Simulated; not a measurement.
# Rh(111) / 2 × (2 Zn(0001), 2 Rh(111)) / Rh(111): do interface resistances add?

Do coherent reflections add up in Rh(111) / 2 × (2 Zn(0001), 2 Rh(111)) / Rh(111)?

Program: an electronic-structure code. Level of theory: plane-wave DFT, PBE, PAW files; ballistic transport by layer matching (Landauer), zero bias. Results are calculated unless marked as measured.

Most raw output is cut from this account.

## 1. The starting structure

The cell holds 14 atoms: 10 Rh and 4 Zn. Its edges and angles: a = 2.689 Å, b = 2.689 Å, c = 31.710 Å, α = 87.6°, β = 92.4°, γ = 120.0°. It derives from Rh and Zn. Regions: lead, 8 atoms (8 Rh); films, 6 atoms (4 Zn and 2 Rh). The structure is stacked along c, and the current runs across the ab planes.

## 2. With 2 films

The film is laid into the lead at the lead's in-plane lattice, and the cell closes on the lead's own image. The mesh across the current, 32×32, is finer than the density's, because channels open and close sharply across the zone. Energies from -1 to 1 eV in steps of 0.036 eV cover the slope of the Fermi function at 300 K, so the program can form a conductance.

File input.yaml:

```yaml
crystal:
  lattice:
    - [2.6891977995, 0.0, 0.0]
    - [-1.3445988998, 2.3289136102, 0.0]
    - [-1.3445988998, 0.7763045367, 31.6719062901]
  atoms:
    - { symbol: Rh, position: [0.0115545135, 0.9884454865, 0.0346635404] }
    - { symbol: Rh, position: [0.3679968738, 0.6320031262, 0.1039906213] }
    - { symbol: Rh, position: [0.7244392341, 0.2755607659, 0.1733177022] }
    - { symbol: Rh, position: [0.0808815944, 0.9191184056, 0.2426447831] }
    - { symbol: Zn, position: [0.4385498241, 0.5614501759, 0.3156494724] }
    - { symbol: Zn, position: [0.7974439234, 0.2025560766, 0.3923317702] }
    - { symbol: Rh, position: [0.1551121532, 0.8448878468, 0.4653364596] }
    - { symbol: Rh, position: [0.5115545135, 0.4884454865, 0.5346635404] }
    - { symbol: Zn, position: [0.8692227433, 0.1307772567, 0.6076682298] }
    - { symbol: Zn, position: [0.2281168425, 0.7718831575, 0.6843505276] }
    - { symbol: Rh, position: [0.5857850723, 0.4142149277, 0.7573552169] }
    - { symbol: Rh, position: [0.9422274326, 0.0577725674, 0.8266822978] }
    - { symbol: Rh, position: [0.2986697929, 0.7013302071, 0.8960093787] }
    - { symbol: Rh, position: [0.6551121532, 0.3448878468, 0.9653364596] }
kpoints:
  mp_grid: { grid: [16, 16, 1] }
hamiltonian:
  xc: pbe
scf:
  occupations: { method: fermi_dirac, width: 0.1 }
output:
  transmission: { leads: [[0, 1]], kmesh: [32, 32], e_range: [-1.0, 1.0], de: 0.036 }
  write_potential: true
  write_density: true
  volumetric_format: npy
  elf: true
```

Started as:

```bash
> dft run input.yaml --threads 4 --pin off --max-ram 8192MiB --backend cpu --events-out ev --progress --plain --runs-dir out
```

It took 7.1 min on 4 threads of Arm Neoverse V2, shared host; peak memory 1.6 GiB.

This step gave:

```yaml
free_energy: -77305.7446 eV
energy_at_zero_smearing: -77305.4863 eV
fermi_energy: 18.80 eV
cell_area: 6.263 Å²
step_of_the_lead_s_potential: 8.9 meV
ballistic_conductance_of_the_lead: 2.22e15 S/m²
estimated_errors_of_the_lead_s_conductance: 0, 3, 0.2 % (band edges, k-mesh, distance from neutral)
lead_conductance_per_cell: 1.798 G₀
conductance_of_the_junction: 6.01e14 S/m²
junction_conductance_per_cell: 0.4860 G₀
estimated_errors_of_the_junction_s_conductance: 0.3, 0.5, 5.1, 1355, 0.4 % (energy step, band edges, k-mesh, leads' steps, distance from neutral)
area_resistance_that_the_stack_adds_contact_term_taken_off_spin_by_spin: 1.214 fΩ m²
```

Per spin. Transmission, zone mean against energy, zero at the Fermi level:

```
energy (eV)  transmission, zone mean
     -1.000                    0.531
     -0.892                    0.503
     -0.820                    0.437
     -0.712                    0.447
     -0.640                    0.398
     -0.532                    0.461
     -0.424                    0.468
     -0.352                    0.461
     -0.244                    0.490
     -0.136                    0.543
     -0.064                    0.494
     -0.028                    0.507
      0.008                    0.480
      0.044                    0.464
      0.116                    0.541
      0.224                    0.446
      0.332                    0.462
      0.404                    0.458
      0.512                    0.447
      0.620                    0.484
      0.692                    0.496
      0.728                    0.516
      0.800                    0.511
      0.872                    0.521
      0.980                    0.434
```

Per spin. Open channels, zone mean, lead against energy, zero at the Fermi level:

```csv
energy (eV),"open channels, zone mean, lead"
-1.000,1.80
-0.964,1.81
-0.892,1.75
-0.856,1.79
-0.784,1.70
-0.748,1.74
-0.676,1.75
-0.640,1.74
-0.568,1.71
-0.532,1.73
-0.460,1.71
-0.424,1.71
-0.352,1.68
-0.316,1.67
-0.244,1.68
-0.208,1.68
-0.136,1.74
-0.100,1.78
-0.028,1.79
0.008,1.79
0.080,1.83
0.116,1.86
0.188,1.87
0.224,1.91
0.296,1.97
0.332,1.96
0.404,1.96
0.440,1.97
0.512,1.85
0.548,1.71
0.620,1.47
0.656,1.39
0.728,1.21
0.764,1.07
0.836,0.964
0.872,0.935
0.944,0.782
0.980,0.653
```

Transmission over k1 and k2. At 0.0080 eV from the Fermi level.

Ten even steps from '_' (0.000) to '@' (0.998), each cell a mean:
```
::====##==@@@@@@@@@@@@@@@@##**::**::__--__**%%%%@@@@@@%%%%__--..
******----@@%%%%########%%%%++==**--**##..__..::------::::__....
%%##::**==@@%%**::........++##@@==**::##%%@@++::____________==@@
@@@@@@%%%%@@@@%%--__......__++@@@@@@%%%%@@@@@@%%==__________##@@
@@@@@@##++**%%%%**::......__::**%%%%**++**%%@@@@@@%%..______%%@@
@@@@%%**..__::==**++--..____..==****--__..--##@@@@@@@@--____##@@
@@@@%%**..__....::----::..__..::----::__..__..++%%@@@@@@==__==@@
@@@@@@##..__::..__..::::....__..::::..__..::____==%%@@@@%%__..++
%%##@@%%++......______....________....______..__..**%%@@**##--::
::**..##%%%%**==--::....______________....::::--++##%%@@::##::..
--==%%==++@@@@%%**==--::..______________..::--++**%%@@@@----##==
::::..++--@@@@%%**==--::....______________..::--==++##@@@@**::--
**::--@@--@@%%**::....____________________..____....::--**%%**##
%%::::__%%@@@@%%::__..::____..::....__....::..____....__..##@@@@
@@@@::__**@@@@@@##--__....__..----::..__..::--::....::__..**%%@@
@@@@**__..++@@@@@@%%++..____--++++--..____..--++++--..__..**%%@@
@@@@%%______==@@@@@@@@##==--++####**::__......--**##**====##@@@@
@@@@%%________..##@@@@@@@@%%%%@@@@%%==__..::..__==%%@@@@##%%@@@@
@@@@++____________--##@@@@%%++##**@@##--..______..**@@@@**##++%%
%%::..____________....::::%%**==--**%%##**++====++##%%@@====--##
::::--__**##@@@@@@##**--..--..::%%----%%@@@@@@@@@@@@@@@@::++**::
--::::**%%@@@@@@@@@@@@@@++##..----::==%%%%@@@@@@@@@@@@@@##@@::--
```
Columns: k1 (b1) from -0.5 to 0.469; rows upwards: k2 (b2) from -0.5 to 0.469.

Open channels over k1 and k2. At 0.0080 eV from the Fermi level.

Ten even steps from '_' (0.00) to '@' (3.00), each cell a mean:
```
%%%%##**%%**------------++%%****@@%%****--::--------------::++**
==**##******++------------******##****==--__..------------__..==
++%%****@@@@%%##**%%@@@@****@@%%@@##**%%**------++**==****------
--====**@@%%**%%****@@@@%%**%%**%%%%%%**==--------====**==------
--------##%%********######**********@@**--------------****------
--------%%**********************************------------==------
--------@@@@@@**************************%%@@%%==----------__::--
====----%%%%@@****************************%%@@%%==----====....--
==%%++++****##******************************##**********%%--++++
##******@@%%******************####****************%%%%##******##
@@%%%%**@@%%******************@@@@%%******************@@%%**%%@@
%%%%******%%####****************%%%%******************##@@******
==****==%%**####**************************************####****%%
++--::::**++----++##@@##****************************@@####----**
----..__----------**@@@@%%**************************@@@@@@------
------::------------==%%##**************************####@@------
--------**==------------==**%%************************%%**------
--------==**--------------**@@####**##**%%@@@@****##**##@@**----
==------****++**==------**%%**%%@@%%@@****@@@@%%**%%%%@@@@****%%
==--..__====--====--..__==++****######**============######****##
##**==..--------------..--****##@@****##==------------**##**%%##
@@%%**--++--------------++==**@@@@%%**++**------------==##==**@@
```
Columns: k1 (b1) from -0.5 to 0.469; rows upwards: k2 (b2) from -0.5 to 0.469.

Electrostatic potential energy in the ca plane at fractional y = 0.058, with atoms of Rh and Zn within 0.2 Å of it. With pseudopotentials it is smooth inside the atoms' cores, unlike the true potential.

Values in eV, 5 rows by 16 columns, each cell a mean:
```
-37  13  17  19   0   8   3   5  20  18  18 -10   3  18  17  20
 10  19  12  16 -30  -9  18  19  20  18  17 -15   1  18  17  20
 13  19  13  17 -18   0   8   7  20  18  19   3  12   2  -6  18
-29  14  17  20  13  16 -23 -25  19  18  20  18  19 -16 -27  16
-52   6  19  21  19  18 -28 -28  19  18  20  12  16  -1  -6  19
```
Columns run along c (16.0 Å, from fractional 0.03 to 0.53 of the cell; values clipped at the 3rd and 97th percentile), rows up along a (2.7 Å). Atoms in or near the plane, at fractional coordinates: Rh at (0.03, 0.01).

ELF in the ca plane at fractional y = 0.058, with atoms of Rh and Zn within 0.2 Å of it. It is the smooth field of the valence electrons, not physical close to the nuclei.

Values, 5 rows by 16 columns, each cell a mean:
```
0.63 0.27 0.25 0.23 0.35 0.28 0.32 0.32 0.25 0.27 0.26 0.10 0.17 0.25 0.22 0.21
0.28 0.22 0.24 0.24 0.56 0.42 0.25 0.23 0.23 0.25 0.26 0.07 0.16 0.25 0.22 0.21
0.26 0.22 0.24 0.24 0.49 0.35 0.28 0.30 0.25 0.27 0.26 0.17 0.22 0.33 0.40 0.23
0.57 0.26 0.25 0.22 0.24 0.24 0.52 0.55 0.27 0.25 0.25 0.26 0.28 0.48 0.54 0.23
0.75 0.31 0.25 0.20 0.22 0.24 0.55 0.56 0.27 0.26 0.25 0.21 0.24 0.35 0.40 0.23
```
Columns run along c (16.0 Å, from fractional 0.03 to 0.53 of the cell), rows up along a (2.7 Å). Atoms in or near the plane, at fractional coordinates: Rh at (0.03, 0.01).

Valence density in the ca plane at fractional y = 0.058, with atoms of Rh and Zn within 0.2 Å of it. It is the smooth field of the valence electrons, not physical close to the nuclei.

Ten even steps from '0' (0 e/Å³) to '9' (12 e/Å³), each cell a mean:
```
66300000000000000011100000000001210000000000
22000000000022100000000000000003820000000000
00000000000145200000000000000003720000000000
00000000000134200000000000000000100000000000
00000000000011000012100000000000000001321000
23100000000000000145300000000000000002541000
77400000000000000268410000000000000002431000
99510000000000000156300000000000000000110000
```
Columns run along c (16.0 Å, from fractional 0.03 to 0.53 of the cell), rows up along a (2.7 Å). Atoms in or near the plane, at fractional coordinates: Rh at (0.03, 0.01).

The lead's potential steps by 8.9 meV from period to period, small in itself. The program estimates the junction's conductance to 5.1 % from the k-mesh, 0.4 % from the leads' distance from neutral and 1355 % from their steps; more lead layers would test the latter.

By hand: 1/G − 1/G_lead = 1/0.6013 − 1/2.225 = 1.21 fΩ m² with G in 10¹⁵ S/m².

## 3. With 3 films, bilayers 3

The stack now holds 3 films; the k-mesh follows the cell, and the energies span -0.27 to 0.27 eV.

System of this step: Rh(111) / 3 × (2 Zn(0001), 2 Rh(111)) / Rh(111). The cell holds 18 atoms: 12 Rh and 6 Zn. Cell: a = 2.689 Å, b = 2.689 Å, c = 40.921 Å, α = 90.0°, β = 90.0°, γ = 120.0°. It derives from Rh and Zn. Regions: lead, 8 atoms (8 Rh); films, 10 atoms (6 Zn and 4 Rh). The structure is stacked along c, and the current runs across the ab planes.

File input.yaml:

```yaml
crystal:
  lattice:
    - [2.6891977995, 0.0, 0.0]
    - [-1.3445988998, 2.3289136102, 0.0]
    - [0.0, 0.0, 40.9206970089]
  atoms:
    - { symbol: Rh, position: [0.0, 0.0, 0.0268289762] }
    - { symbol: Rh, position: [0.3333333333, 0.6666666667, 0.0804869285] }
    - { symbol: Rh, position: [0.6666666667, 0.3333333333, 0.1341448808] }
    - { symbol: Rh, position: [0.0, 0.0, 0.1878028331] }
    - { symbol: Zn, position: [0.3333333333, 0.6666666667, 0.2443071903] }
    - { symbol: Zn, position: [0.6666666667, 0.3333333333, 0.3036579523] }
    - { symbol: Rh, position: [0.0, 0.0, 0.3601623095] }
    - { symbol: Rh, position: [0.3333333333, 0.6666666667, 0.4138202618] }
    - { symbol: Zn, position: [0.6666666667, 0.3333333333, 0.470324619] }
    - { symbol: Zn, position: [0.0, 0.0, 0.529675381] }
    - { symbol: Rh, position: [0.3333333333, 0.6666666667, 0.5861797382] }
    - { symbol: Rh, position: [0.6666666667, 0.3333333333, 0.6398376905] }
    - { symbol: Zn, position: [0.0, 0.0, 0.6963420477] }
    - { symbol: Zn, position: [0.3333333333, 0.6666666667, 0.7556928097] }
    - { symbol: Rh, position: [0.6666666667, 0.3333333333, 0.8121971669] }
    - { symbol: Rh, position: [0.0, 0.0, 0.8658551192] }
    - { symbol: Rh, position: [0.3333333333, 0.6666666667, 0.9195130715] }
    - { symbol: Rh, position: [0.6666666667, 0.3333333333, 0.9731710238] }
kpoints:
  mp_grid: { grid: [16, 16, 1] }
hamiltonian:
  xc: pbe
scf:
  occupations: { method: fermi_dirac, width: 0.1 }
output:
  transmission:
    leads: [[0, 1]]
    kmesh: [32, 32]
    e_range: [-0.27, 0.27]
    de: 0.036
  write_potential: true
  write_density: true
  volumetric_format: npy
```

Elapsed: 1.9 min, on 4 threads; peak memory 1.6 GiB.

This step gave:

```yaml
free_energy: -96749.8876 eV
energy_at_zero_smearing: -96749.5607 eV
fermi_energy: 18.23 eV
step_of_the_lead_s_potential: 8.7 meV
conductance_of_the_junction: 5.39e14 S/m²
junction_conductance_per_cell: 0.4360 G₀
estimated_errors_of_the_junction_s_conductance: 1.1, 2.7, 6, 11.6, 0.2 % (energy step, band edges, k-mesh, leads' steps, distance from neutral)
area_resistance_that_the_stack_adds_contact_term_taken_off_spin_by_spin: 1.405 fΩ m²
```

Per spin. Table of transmission, zone mean by energy, zero at the Fermi level:

```
energy (eV)  transmission, zone mean
     -0.270                    0.432
     -0.234                    0.441
     -0.198                    0.464
     -0.162                    0.453
     -0.126                    0.483
     -0.090                    0.452
     -0.054                    0.435
     -0.018                    0.434
      0.018                    0.440
      0.054                    0.407
      0.090                    0.431
      0.126                    0.554
      0.162                    0.498
      0.198                    0.422
      0.234                    0.384
      0.270                    0.385
```

The conductance of the junction is 5.4e14 S/m², 10 % under the 6.0e14 S/m² of the last finished run, no more than the error estimates, leads' steps apart, of 5.1 and 6 % together. The estimate from the leads' steps, 12 %, is larger still.

## 4. With 4 films, bilayers 4

The stack now holds 4 films; the k-mesh follows the cell, and the energies span -0.27 to 0.27 eV.

System of this step: Rh(111) / 4 × (2 Zn(0001), 2 Rh(111)) / Rh(111). The cell holds 22 atoms: 14 Rh and 8 Zn. Cell: a = 2.689 Å, b = 2.689 Å, c = 50.194 Å, α = 91.5°, β = 88.5°, γ = 120.0°. It derives from Rh and Zn. Regions: lead, 8 atoms (8 Rh); films, 14 atoms (8 Zn and 6 Rh). The structure is stacked along c, and the current runs across the ab planes.

File input.yaml:

```yaml
crystal:
  lattice:
    - [2.6891977995, 0.0, 0.0]
    - [-1.3445988998, 2.3289136102, 0.0]
    - [1.3445988998, -0.7763045367, 50.1694877277]
  atoms:
    - { symbol: Rh, position: [0.9927056567, 0.0072943433, 0.02188303] }
    - { symbol: Rh, position: [0.3114503033, 0.6885496967, 0.06564909] }
    - { symbol: Rh, position: [0.63019495, 0.36980505, 0.1094151499] }
    - { symbol: Rh, position: [0.9489395967, 0.0510604033, 0.1531812099] }
    - { symbol: Zn, position: [0.2669103542, 0.7330896458, 0.1992689374] }
    - { symbol: Zn, position: [0.5841072225, 0.4158927775, 0.2476783325] }
    - { symbol: Rh, position: [0.90207798, 0.09792202, 0.29376606] }
    - { symbol: Rh, position: [0.2208226267, 0.7791773733, 0.3375321199] }
    - { symbol: Zn, position: [0.5387933842, 0.4612066158, 0.3836198475] }
    - { symbol: Zn, position: [0.8559902525, 0.1440097475, 0.4320292425] }
    - { symbol: Rh, position: [0.17396101, 0.82603899, 0.47811697] }
    - { symbol: Rh, position: [0.4927056567, 0.5072943433, 0.52188303] }
    - { symbol: Zn, position: [0.8106764142, 0.1893235858, 0.5679707575] }
    - { symbol: Zn, position: [0.1278732825, 0.8721267175, 0.6163801525] }
    - { symbol: Rh, position: [0.44584404, 0.55415596, 0.6624678801] }
    - { symbol: Rh, position: [0.7645886867, 0.2354113133, 0.70623394] }
    - { symbol: Zn, position: [0.0825594442, 0.9174405558, 0.7523216675] }
    - { symbol: Zn, position: [0.3997563125, 0.6002436875, 0.8007310626] }
    - { symbol: Rh, position: [0.71772707, 0.28227293, 0.8468187901] }
    - { symbol: Rh, position: [0.0364717166, 0.9635282834, 0.8905848501] }
    - { symbol: Rh, position: [0.3552163633, 0.6447836367, 0.93435091] }
    - { symbol: Rh, position: [0.67396101, 0.32603899, 0.97811697] }
kpoints:
  mp_grid: { grid: [16, 16, 1] }
hamiltonian:
  xc: pbe
scf:
  occupations: { method: fermi_dirac, width: 0.1 }
output:
  transmission:
    leads: [[0, 1]]
    kmesh: [32, 32]
    e_range: [-0.27, 0.27]
    de: 0.036
  write_potential: true
  write_density: true
  volumetric_format: npy
```

It took 6.6 min on 4 threads; peak memory 3.5 GiB.

This step gave:

```yaml
free_energy: -116194.0354 eV
energy_at_zero_smearing: -116193.6428 eV
fermi_energy: 17.87 eV
step_of_the_lead_s_potential: 8.9 meV
conductance_of_the_junction: 5.11e14 S/m²
junction_conductance_per_cell: 0.4132 G₀
estimated_errors_of_the_junction_s_conductance: 0, 1, 6.6, 12, 0 % (energy step, band edges, k-mesh, leads' steps, distance from neutral)
area_resistance_that_the_stack_adds_contact_term_taken_off_spin_by_spin: 1.507 fΩ m²
```

Per spin. The transmission, zone mean by energy, zero at the Fermi level:

```
energy (eV)  transmission, zone mean
     -0.270                    0.447
     -0.234                    0.418
     -0.198                    0.449
     -0.162                    0.448
     -0.126                    0.458
     -0.090                    0.434
     -0.054                    0.409
     -0.018                    0.406
      0.018                    0.416
      0.054                    0.400
      0.090                    0.431
      0.126                    0.539
      0.162                    0.489
      0.198                    0.438
      0.234                    0.332
      0.270                    0.352
```

The conductance of the junction is 5.1e14 S/m², 5.2 % under the 5.4e14 S/m² of the last finished run, within the error estimates, leads' steps apart, of 6 and 6.6 %. The estimate from the leads' steps, 12 %, is larger still.

(Part 1 of 2 ends here.)

[Logs are printed without paths, hosts, clocks, repeated set-up lines and the standing remarks that a program may print on its own settings, such as how far it seeks lower states.]

[Hosts, paths, dates, database ids (printed as entryN), source tags and the programs' standing remarks are cut or masked in the printed files.]
